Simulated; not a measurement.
# LiH (001) on SrIrO3(001): work function and capacitance, part 5 of 7

Wanted: Δφ, ε and EOT of LiH (001) on SrIrO3(001).

Plane-wave DFT, LDA, built-in PAW (the session's first sound run).

So far, work function, upper face (eV): step 2 (the bare metal) 5.35; step 3 (19 atoms, units 1) 4.48; step 8 (23 atoms, units 2) 3.56.

## Step 10: Atoms held, 23 atoms, units 2, field -0.1 V/Å

Contents of input.yaml:

```yaml
crystal:
  lattice:
    - [4.0800000039, 0.0, 0.0]
    - [0.0, 4.0800000039, 0.0]
    - [0.0, 0.0, 31.6624718662]
  atoms:
    - { symbol: Sr, position: [0.0, 0.0, 0.2842481799] }
    - { symbol: O, position: [0.5, 0.5, 0.2842481799] }
    - { symbol: Ir, position: [0.5, 0.5, 0.345029738] }
    - { symbol: O, position: [0.0, 0.5, 0.345029738] }
    - { symbol: O, position: [0.5, 0.0, 0.345029738] }
    - { symbol: Sr, position: [0.0, 0.0, 0.4064792612] }
    - { symbol: O, position: [0.5, 0.5, 0.4050221559] }
    - { symbol: Ir, position: [0.5, 0.5, 0.4643524551] }
    - { symbol: O, position: [0.0, 0.5, 0.4606456832] }
    - { symbol: O, position: [0.5, 0.0, 0.4606456832] }
    - { symbol: Sr, position: [0.0, 0.0, 0.5289868721] }
    - { symbol: O, position: [0.5, 0.5, 0.5232828863] }
    - { symbol: Ir, position: [0.5, 0.5, 0.5872849018] }
    - { symbol: O, position: [0.0, 0.5, 0.5770161881] }
    - { symbol: O, position: [0.5, 0.0, 0.5770161881] }
    - { symbol: Li, position: [0.5, 0.0, 0.6378991457] }
    - { symbol: Li, position: [0.0, 0.5, 0.6378991457] }
    - { symbol: H, position: [0.5, 0.5, 0.6383688788] }
    - { symbol: H, position: [0.0, 0.0, 0.6460699405] }
    - { symbol: Li, position: [0.5, 0.5, 0.7074919904] }
    - { symbol: Li, position: [0.0, 0.0, 0.7009625755] }
    - { symbol: H, position: [0.5, 0.0, 0.7038330764] }
    - { symbol: H, position: [0.0, 0.5, 0.7038330764] }
kpoints:
  mp_grid: { grid: [8, 8, 1] }
hamiltonian:
  xc: lda
scf:
  occupations: { method: fermi_dirac, width: 0.1 }
  convergence: { dr2_threshold: 1.0e-10 }
efield:
  axis: 3
  dipole_correction: true
  ramp_position: 0.97
  ramp_width: 0.06
  amplitude: -0.1
output:
  write_potential: true
  write_density: true
  volumetric_format: npy
```

Launch:

```
$ dft run input.yaml --threads 4 --pin off --max-ram 12288MiB --backend cpu --events-out ev --progress --plain --runs-dir out
```

Numbers of over 12 decimals in the logs are rounded to 6 here.

Output:

```text
[...]
Crystal: 23 atoms, lattice volume = 527.066 Å³
Basis set: ecut = 420 eV, 10297 PW (Γ)
Bands: 99, of which v1, the nominal top of the filled ones, is band 76 counted from 1 (75 counted from 0)
Symmetry: 8 space group operations
[...]
k-points: 15 of 64
[...]
k-point 0: bands = [... 72 lower, 2.2736, 2.2736, 2.7048, 2.7166, 2.7439, 3.3342, 3.3342, 3.3811, ... 19 higher]
  k-point 1: bands = [... 72 lower, 2.2155, 2.2624, 2.4049, 3.1578, 3.1970, 3.3250, 3.3535, 3.7550, ... 19 higher]
  k-point 2: bands = [... 72 lower, 2.2243, 2.3654, 2.4068, 3.2689, 3.3056, 3.4430, 3.6341, 4.0127, ... 19 higher]
  k-point 14: bands = [... 72 lower, 3.4746, 3.6612, 3.7851, 3.7851, 3.8386, 5.0768, 6.4370, 6.4370, ... 19 higher]
[key lines of the parts left out:]
SCF converged after 25 iterations
Free energy (F): -51193.523837 eV
Fermi energy:    3.354017 eV
Dipole field:    D = -0.109887 V/Å  (p = -0.320075 e·Å, saw-weighted, corrected)
```

Run time: 70 s. Hardware: 4 threads of Arm Neoverse V1, shared host; peak memory 1.8 GiB.

The dipole is -0.320 e·Å.

## Step 11: Relaxing in the field, 23 atoms, units 2, field 0.1 V/Å

The same pair of relaxations in the field for this thickness.

input.yaml, as its differences from that of step 10:

```diff
@@ -41,3 +41,7 @@
   ramp_width: 0.06
-  amplitude: -0.1
+  amplitude: 0.1
+relax:
+  f_tol: 0.001
+  max_steps: 60
+  constraints: [{ sites: [0, 1, 2, 3, 4] }]
 output:
```

Output:

```text
[...]
Crystal: 23 atoms, lattice volume = 527.066 Å³
Basis set: ecut = 420 eV, 10297 PW (Γ)
Bands: 99, of which v1, the nominal top of the filled ones, is band 76 counted from 1 (75 counted from 0)
Symmetry: 8 space group operations
[...]
k-points: 15 of 64
[...]
- { symbol: O, position: [0.5, 0.0, 0.577040] }
    - { symbol: Li, position: [0.5, 0.0, 0.638012] }
    - { symbol: Li, position: [1.6956952623270407e-19, 0.5, 0.638012] }
    - { symbol: H, position: [0.5, 0.5, 0.638369] }
    - { symbol: H, position: [0, 0.0, 0.646004] }
    - { symbol: Li, position: [0.5, 0.5, 0.707826] }
    - { symbol: Li, position: [0, 0.0, 0.700944] }
    - { symbol: H, position: [0.5, 0.0, 0.703703] }
    - { symbol: H, position: [-1.9629800168269696e-19, 0.5, 0.703703] }
[key lines of the parts left out:]
SCF converged after 10 iterations
Free energy (F): -51193.490776 eV
Fermi energy:    3.208232 eV
Dipole field:    D = -0.000527 V/Å  (p = -0.001534 e·Å, saw-weighted, corrected)
```

The job ended after 2.6 min (4 threads; peak memory 1.6 GiB; 10 min of CPU time).

Step by step:

```
step  energy less that of the first step (eV)  largest force component (eV/Å)
   1                                   0.0000                          0.0267
   2                                   0.0008                          0.0544
   3                                  -0.0003                          0.0085
   4                                  -0.0003                          0.0023
   5                                  -0.0003                          0.0008
```

Relaxation step 2 was tried and not accepted.

Forces are held to the 8 operations that the run works with; a distortion that breaks them can't arise in this run.

The atoms that moved most (Å):

```
atom     dx     dy     dz  length
Li20  0.000  0.000  0.011   0.011
```

Final coordinates:

```cif
data_structure
_symmetry_space_group_name_H-M 'P 1'
_symmetry_Int_Tables_number 1
_cell_length_a 4.0800
_cell_length_b 4.0800
_cell_length_c 31.6625
_cell_angle_alpha 90.000
_cell_angle_beta 90.000
_cell_angle_gamma 90.000
_cell_volume 527.07
loop_
_atom_site_label
_atom_site_type_symbol
_atom_site_fract_x
_atom_site_fract_y
_atom_site_fract_z
_atom_site_occupancy
Sr1 Sr 0.00000 0.00000 0.28425 1
O2 O 0.50000 0.50000 0.28425 1
Ir3 Ir 0.50000 0.50000 0.34503 1
O4 O 0.00000 0.50000 0.34503 1
O5 O 0.50000 0.00000 0.34503 1
Sr6 Sr 0.00000 0.00000 0.40647 1
O7 O 0.50000 0.50000 0.40502 1
Ir8 Ir 0.50000 0.50000 0.46435 1
O9 O 0.00000 0.50000 0.46062 1
O10 O 0.50000 0.00000 0.46062 1
Sr11 Sr 0.00000 0.00000 0.52904 1
O12 O 0.50000 0.50000 0.52326 1
Ir13 Ir 0.50000 0.50000 0.58730 1
O14 O 0.00000 0.50000 0.57704 1
O15 O 0.50000 0.00000 0.57704 1
Li16 Li 0.50000 0.00000 0.63801 1
Li17 Li 0.00000 0.50000 0.63801 1
H18 H 0.50000 0.50000 0.63837 1
H19 H 0.00000 0.00000 0.64600 1
Li20 Li 0.50000 0.50000 0.70783 1
Li21 Li 0.00000 0.00000 0.70094 1
H22 H 0.50000 0.00000 0.70370 1
H23 H 0.00000 0.50000 0.70370 1
```

The relaxation took 5 steps and lowered the energy by 3.3e-4 eV; the largest force on the free atoms ends at 7.9e-4 eV/Å.

The dipole is -0.00153 e·Å.

## Step 12: Field on, atoms free, 23 atoms, units 2, field -0.1 V/Å

The opposite sign, again from the field-free geometry; the difference of the two cancels what relaxes without a field.

input.yaml, as its differences from that of step 11:

```diff
@@ -41,3 +41,3 @@
   ramp_width: 0.06
-  amplitude: 0.1
+  amplitude: -0.1
 relax:
```

Output:

```text
[...]
Crystal: 23 atoms, lattice volume = 527.066 Å³
Basis set: ecut = 420 eV, 10297 PW (Γ)
Bands: 99, of which v1, the nominal top of the filled ones, is band 76 counted from 1 (75 counted from 0)
Symmetry: 8 space group operations
[...]
k-points: 15 of 64
[...]
- { symbol: Li, position: [0.5, 0.0, 0.637795] }
    - { symbol: Li, position: [-1.5665558085676732e-19, 0.5, 0.637795] }
    - { symbol: H, position: [0.5, 0.5, 0.638379] }
    - { symbol: H, position: [1.1887465617780678e-19, 0.0, 0.646149] }
    - { symbol: Li, position: [0.5, 0.5, 0.707170] }
    - { symbol: Li, position: [0, 0, 0.700999] }
    - { symbol: H, position: [0.5, 0.0, 0.703977] }
    - { symbol: H, position: [2.1649903397526823e-19, 0.5, 0.703977] }
[key lines of the parts left out:]
SCF converged after 9 iterations
Free energy (F): -51193.524164 eV
Fermi energy:    3.331590 eV
Dipole field:    D = -0.112118 V/Å  (p = -0.326573 e·Å, saw-weighted, corrected)
```

Wall time 2.6 min (4 threads); peak memory 1.6 GiB.

The steps of the relaxation:

```
step  energy less that of the first step (eV)  largest force component (eV/Å)
   1                                   0.0000                          0.0268
   2                                   0.0007                          0.0553
   3                                  -0.0003                          0.0072
   4                                  -0.0003                          0.0019
   5                                  -0.0003                          0.0008
```

Relaxation step 2 was tried and not accepted.

Forces are held to the 8 operations that the run works with; a distortion that breaks them can't arise in this run.

The atoms that moved most (Å):

```
atom     dx     dy      dz  length
Li20  0.000  0.000  -0.010   0.010
```

The relaxation took 5 steps and lowered the energy by 3.3e-4 eV; the largest force on the free atoms ends at 8.2e-4 eV/Å.

The dipole is -0.327 e·Å.

## Step 13: Film on the metal, relaxed, 27 atoms, units 3

System of this step: 3 units of LiH (001) on SrIrO3(001). The cell holds 27 atoms: 3 Sr, 9 O, 3 Ir, 6 Li and 6 H. Cell: a = 4.080 Å, b = 4.080 Å, c = 33.702 Å, α = 90.0°, β = 90.0°, γ = 90.0°. Regions: metal, 15 atoms (3 Sr, 9 O and 3 Ir); film, 12 atoms (6 Li and 6 H). Vacuum lies along c.

The next thickness, treated alike, to see whether the work function has settled and what the added layers screen.

Contents of input.yaml:

```yaml
crystal:
  lattice:
    - [4.0800000039, 0.0, 0.0]
    - [0.0, 4.0800000039, 0.0]
    - [0.0, 0.0, 33.7024718662]
  atoms:
    - { symbol: Sr, position: [0.0, 0.0, 0.2670427272] }
    - { symbol: O, position: [0.5, 0.5, 0.2670427272] }
    - { symbol: Ir, position: [0.5, 0.5, 0.3241451967] }
    - { symbol: O, position: [0.0, 0.5, 0.3241451967] }
    - { symbol: O, position: [0.5, 0.0, 0.3241451967] }
    - { symbol: Sr, position: [0.0, 0.0, 0.3812476663] }
    - { symbol: O, position: [0.5, 0.5, 0.3812476663] }
    - { symbol: Ir, position: [0.5, 0.5, 0.4383501358] }
    - { symbol: O, position: [0.0, 0.5, 0.4383501358] }
    - { symbol: O, position: [0.5, 0.0, 0.4383501358] }
    - { symbol: Sr, position: [0.0, 0.0, 0.4954526054] }
    - { symbol: O, position: [0.5, 0.5, 0.4954526054] }
    - { symbol: Ir, position: [0.5, 0.5, 0.5525550749] }
    - { symbol: O, position: [0.0, 0.5, 0.5525550749] }
    - { symbol: O, position: [0.5, 0.0, 0.5525550749] }
    - { symbol: Li, position: [0.5, 0.0, 0.6118979032] }
    - { symbol: Li, position: [0.0, 0.5, 0.6118979032] }
    - { symbol: H, position: [0.5, 0.5, 0.6118979032] }
    - { symbol: H, position: [0.0, 0.0, 0.6118979032] }
    - { symbol: Li, position: [0.5, 0.5, 0.672427588] }
    - { symbol: Li, position: [0.0, 0.0, 0.672427588] }
    - { symbol: H, position: [0.5, 0.0, 0.672427588] }
    - { symbol: H, position: [0.0, 0.5, 0.672427588] }
    - { symbol: Li, position: [0.5, 0.0, 0.7329572728] }
    - { symbol: Li, position: [0.0, 0.5, 0.7329572728] }
    - { symbol: H, position: [0.5, 0.5, 0.7329572728] }
    - { symbol: H, position: [0.0, 0.0, 0.7329572728] }
kpoints:
  mp_grid: { grid: [8, 8, 1] }
hamiltonian:
  xc: lda
scf:
  occupations: { method: fermi_dirac, width: 0.1 }
  convergence: { dr2_threshold: 1.0e-09 }
efield:
  axis: 3
  dipole_correction: true
  ramp_position: 0.97
  ramp_width: 0.06
relax:
  f_tol: 0.005
  max_steps: 90
  constraints: [{ sites: [0, 1, 2, 3, 4] }]
output:
  write_potential: true
  write_density: true
  volumetric_format: npy
```

Output:

```text
[...]
Crystal: 27 atoms, lattice volume = 561.025 Å³
Basis set: ecut = 420 eV, 11009 PW (Γ)
Bands: 107, of which v1, the nominal top of the filled ones, is band 80 counted from 1 (79 counted from 0)
Symmetry: 8 space group operations
[...]
k-points: 15 of 64
[...]
- { symbol: Li, position: [0.500000, 0.500000, 0.664522] }
    - { symbol: Li, position: [0, 0.0, 0.660349] }
    - { symbol: H, position: [0.500000, 0.0, 0.661133] }
    - { symbol: H, position: [0, 0.500000, 0.661133] }
    - { symbol: Li, position: [0.500000, 0.0, 0.718035] }
    - { symbol: Li, position: [0, 0.500000, 0.718035] }
    - { symbol: H, position: [0.500000, 0.500000, 0.719647] }
    - { symbol: H, position: [0, 0.0, 0.719724] }
[key lines of the parts left out:]
SCF converged after 10 iterations
Free energy (F): -51629.905400 eV
Fermi energy:    3.094362 eV
Dipole field:    D = -0.061222 V/Å  (p = -0.189813 e·Å, saw-weighted, corrected)
Work function:   Φ+ = 3.7973 eV   Φ− = 1.7339 eV
```

The job ended after 6.1 min (4 threads; peak memory 1.8 GiB; 24 min of CPU time).

Relaxation path:

```
step  energy less that of the first step (eV)  largest force component (eV/Å)
   1                                   0.0000                          2.4055
   2                                  -0.6215                          2.2355
   3                                  -0.6714                          5.0377
   4                                  -1.0474                          2.1411
   5                                  -1.1484                          0.9883
   6                                  -1.2010                          0.1502
   7                                  -1.2063                          0.0416
   8                                  -1.2077                          0.0091
   9                                  -1.2077                          0.0065
  10                                  -1.2077                          0.0021
```

The run keeps the 8 symmetry operations that it works with, so distortions that break them were not tested.

The atoms that moved most (Å):

| atom | dx | dy | dz | length |
| --- | --- | --- | --- | --- |
| Li25 | 0.000 | 0.000 | -0.503 | 0.503 |
| Li24 | 0.000 | 0.000 | -0.503 | 0.503 |
| H26 | 0.000 | 0.000 | -0.449 | 0.449 |
| H27 | 0.000 | 0.000 | -0.446 | 0.446 |
| Li17 | 0.000 | 0.000 | -0.425 | 0.425 |
| Li16 | 0.000 | 0.000 | -0.425 | 0.425 |
| H18 | 0.000 | 0.000 | -0.410 | 0.410 |
| Li21 | 0.000 | 0.000 | -0.407 | 0.407 |

The relaxation took 10 steps and lowered the energy by 1.2 eV; the largest force on the free atoms ends at 0.0021 eV/Å.

The work function is now 3.80 eV, -1.56 eV from the bare metal.

## Step 14: Single point, 27 atoms, units 3, field 0.1 V/Å

Contents of input.yaml:

```yaml
crystal:
  lattice:
    - [4.0800000039, 0.0, 0.0]
    - [0.0, 4.0800000039, 0.0]
    - [0.0, 0.0, 33.7024718662]
  atoms:
    - { symbol: Sr, position: [0.0, 0.0, 0.2670427272] }
    - { symbol: O, position: [0.5, 0.5, 0.2670427272] }
    - { symbol: Ir, position: [0.5, 0.5, 0.3241451967] }
    - { symbol: O, position: [0.0, 0.5, 0.3241451967] }
    - { symbol: O, position: [0.5, 0.0, 0.3241451967] }
    - { symbol: Sr, position: [0.0, 0.0, 0.381880119] }
    - { symbol: O, position: [0.5, 0.5, 0.3805080937] }
    - { symbol: Ir, position: [0.5, 0.5, 0.4362500533] }
    - { symbol: O, position: [0.0, 0.5, 0.4327401848] }
    - { symbol: O, position: [0.5, 0.0, 0.4327401848] }
    - { symbol: Sr, position: [0.0, 0.0, 0.4969833039] }
    - { symbol: O, position: [0.5, 0.5, 0.4916162994] }
    - { symbol: Ir, position: [0.5, 0.5, 0.5517446297] }
    - { symbol: O, position: [0.0, 0.5, 0.5420748764] }
    - { symbol: O, position: [0.5, 0.0, 0.5420748764] }
    - { symbol: Li, position: [0.5, 0.0, 0.5992970986] }
    - { symbol: Li, position: [0.0, 0.5, 0.5992970986] }
    - { symbol: H, position: [0.5, 0.5, 0.5997447008] }
    - { symbol: H, position: [0.0, 0.0, 0.6075019766] }
    - { symbol: Li, position: [0.5, 0.5, 0.6645215089] }
    - { symbol: Li, position: [0.0, 0.0, 0.6603493057] }
    - { symbol: H, position: [0.5, 0.0, 0.6611330779] }
    - { symbol: H, position: [0.0, 0.5, 0.6611330779] }
    - { symbol: Li, position: [0.5, 0.0, 0.7180346868] }
    - { symbol: Li, position: [0.0, 0.5, 0.7180346868] }
    - { symbol: H, position: [0.5, 0.5, 0.7196469841] }
    - { symbol: H, position: [0.0, 0.0, 0.7197236159] }
kpoints:
  mp_grid: { grid: [8, 8, 1] }
hamiltonian:
  xc: lda
scf:
  occupations: { method: fermi_dirac, width: 0.1 }
  convergence: { dr2_threshold: 1.0e-10 }
efield:
  axis: 3
  dipole_correction: true
  ramp_position: 0.97
  ramp_width: 0.06
  amplitude: 0.1
output:
  write_potential: true
  write_density: true
  volumetric_format: npy
```

Output:

```text
[...]
Crystal: 27 atoms, lattice volume = 561.025 Å³
Basis set: ecut = 420 eV, 11009 PW (Γ)
Bands: 107, of which v1, the nominal top of the filled ones, is band 80 counted from 1 (79 counted from 0)
Symmetry: 8 space group operations
[...]
k-points: 15 of 64
[...]
k-point 0: bands = [... 76 lower, 1.9503, 2.0500, 2.3368, 2.3472, 2.5540, 2.9669, 2.9669, 3.0203, ... 23 higher]
  k-point 1: bands = [... 76 lower, 1.8992, 1.9585, 2.2788, 2.7869, 2.8285, 2.9577, 2.9856, 3.2317, ... 23 higher]
  k-point 2: bands = [... 76 lower, 1.9742, 2.0034, 2.1128, 2.9016, 2.9383, 3.0743, 3.2648, 3.6526, ... 23 higher]
  k-point 14: bands = [... 76 lower, 3.1063, 3.2935, 3.4165, 3.4165, 3.4752, 4.7599, 6.0418, 6.0418, ... 23 higher]
[key lines of the parts left out:]
SCF converged after 29 iterations
Free energy (F): -51629.895055 eV
Fermi energy:    2.985473 eV
Dipole field:    D = -0.005068 V/Å  (p = -0.015712 e·Å, saw-weighted, corrected)
```

Elapsed: 90 s, on 4 threads; peak memory 2 GiB; 5.9 min of CPU time.

The dipole is -0.0157 e·Å.

## Step 15: Atoms held, 27 atoms, units 3, field -0.1 V/Å

input.yaml, as its differences from that of step 14:

```diff
@@ -45,3 +45,3 @@
   ramp_width: 0.06
-  amplitude: 0.1
+  amplitude: -0.1
 output:
```

Output:

```text
[...]
Crystal: 27 atoms, lattice volume = 561.025 Å³
Basis set: ecut = 420 eV, 11009 PW (Γ)
Bands: 107, of which v1, the nominal top of the filled ones, is band 80 counted from 1 (79 counted from 0)
Symmetry: 8 space group operations
[...]
k-points: 15 of 64
[...]
k-point 0: bands = [... 76 lower, 2.1047, 2.1047, 2.5109, 2.5375, 2.5477, 3.1652, 3.1652, 3.2114, ... 23 higher]
  k-point 1: bands = [... 76 lower, 2.0821, 2.0936, 2.2574, 2.9895, 3.0282, 3.1561, 3.1859, 3.5855, ... 23 higher]
  k-point 2: bands = [... 76 lower, 2.0711, 2.1964, 2.2615, 3.1017, 3.1367, 3.2747, 3.4657, 3.8446, ... 23 higher]
  k-point 14: bands = [... 76 lower, 3.3059, 3.4925, 3.6156, 3.6156, 3.6690, 4.9212, 6.2683, 6.2683, ... 23 higher]
[key lines of the parts left out:]
SCF converged after 26 iterations
Free energy (F): -51629.932719 eV
Fermi energy:    3.185153 eV
Dipole field:    D = -0.114536 V/Å  (p = -0.355111 e·Å, saw-weighted, corrected)
```

The job ended after 88 s (4 threads; peak memory 2 GiB; 5.8 min of CPU time).

The dipole is -0.355 e·Å.

## Step 16: Field on, atoms free, 27 atoms, units 3, field 0.1 V/Å

The same pair of relaxations in the field for this thickness.

input.yaml, as its differences from that of step 15:

```diff
@@ -45,3 +45,7 @@
   ramp_width: 0.06
-  amplitude: -0.1
+  amplitude: 0.1
+relax:
+  f_tol: 0.001
+  max_steps: 60
+  constraints: [{ sites: [0, 1, 2, 3, 4] }]
 output:
```

Output:

```text
[...]
Crystal: 27 atoms, lattice volume = 561.025 Å³
Basis set: ecut = 420 eV, 11009 PW (Γ)
Bands: 107, of which v1, the nominal top of the filled ones, is band 80 counted from 1 (79 counted from 0)
Symmetry: 8 space group operations
[...]
k-points: 15 of 64
[...]
- { symbol: H, position: [0, 0.0, 0.607409] }
    - { symbol: Li, position: [0.500000, 0.500000, 0.664576] }
    - { symbol: Li, position: [0, 0.0, 0.660333] }
    - { symbol: H, position: [0.500000, 0.0, 0.661010] }
    - { symbol: H, position: [0, 0.500000, 0.661010] }
    - { symbol: Li, position: [0.500000, 0.0, 0.718090] }
    - { symbol: Li, position: [0, 0.500000, 0.718090] }
    - { symbol: H, position: [0.500000, 0.500000, 0.719539] }
    - { symbol: H, position: [0, 0.0, 0.719508] }
[key lines of the parts left out:]
SCF converged after 9 iterations
Free energy (F): -51629.895404 eV
Fermi energy:    3.010605 eV
Dipole field:    D = -0.002793 V/Å  (p = -0.008658 e·Å, saw-weighted, corrected)
```

Wall time 3.3 min (4 threads); peak memory 1.8 GiB; 13 min of CPU time.

The relaxation took 5 steps and lowered the energy by 3.5e-4 eV; the largest force on the free atoms ends at 4.4e-4 eV/Å.

The dipole is -0.00866 e·Å.

(Continued in part 6 of 7.)

[Logs are printed without paths, hosts, clocks, repeated set-up lines and the standing remarks that a program may print on its own settings, such as how far it seeks lower states.]

[Hosts, paths, dates, database ids (printed as entryN), source tags and the programs' standing remarks are cut or masked in the printed files.]

[Maps of the electrostatic potential energy from the program leave out the sawtooth potential of an applied field or a dipole correction, so their vacuum need not be flat; planar profiles and work functions include it.]
